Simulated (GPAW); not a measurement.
Computed results, one entry a study.

**STM contrast on CO/Pd(100)**

The cell holds 6 atoms: 4 Pd, 1 C and 1 O. Its edges and angles: a = 2.751 Å, b = 2.751 Å, c = 23.911 Å, α = 90.0°, β = 90.0°, γ = 90.0°. Vacuum lies along c.

```yaml
method: GPAW, PAW setups; slab in vacuum (and 1 further level or step)
program: GPAW 26.7.0
settings_of_one_run: mode pw, cutoff 500 eV, PBE, k mesh (11, 11), fermi-dirac smearing, smearing width 0.1 eV, nbands 160, dipole on, probe 5.8 Å, height 4 Å, STM (-1.5, 2) V
cost: 2 runs, 63 min in all on 1 thread of Arm Neoverse V1, shared host (the runs of this entry)
notes: The images are of Tersoff-Hamann type: an s-wave tip, no tip-sample forces, heights closer than in a microscope. The in-plane lattice was kept as typed, which isn’t the functional’s own and leaves some strain; spin-orbit coupling and temperature are left out.
work_function_upper_and_lower_face: 6.461 and 5.073 eV
dipole_along_the_normal: -0.0578 e Å
corrugation_at_minus_1p5_v: 0.596 Å as printed, 0.13 Å or less without short-wave noise
corrugation_at_2_v: 0.331 Å as printed, 0.22 Å or less without short-wave noise
```

At -1.5 V and 2 V GPAW's map carries short-wave noise, which can't be real at this height: without waves under 1.5 Å it spans 0.13 Å against 0.60 Å printed and 0.22 Å against 0.33 Å printed. The reading below uses the filtered value, which may still be too high. The corrugation at constant current is largest at 2 V, where the tip height varies by 0.22 Å over the cell. Negative sample bias images filled states, positive bias empty ones.

[Logs are printed without paths, hosts, clocks, repeated set-up lines and the standing remarks that a program may print on its own settings, such as how far it seeks lower states.]

[Hosts, paths, dates, database ids (printed as entryN), source tags and the programs' standing remarks are cut or masked in the printed files.]
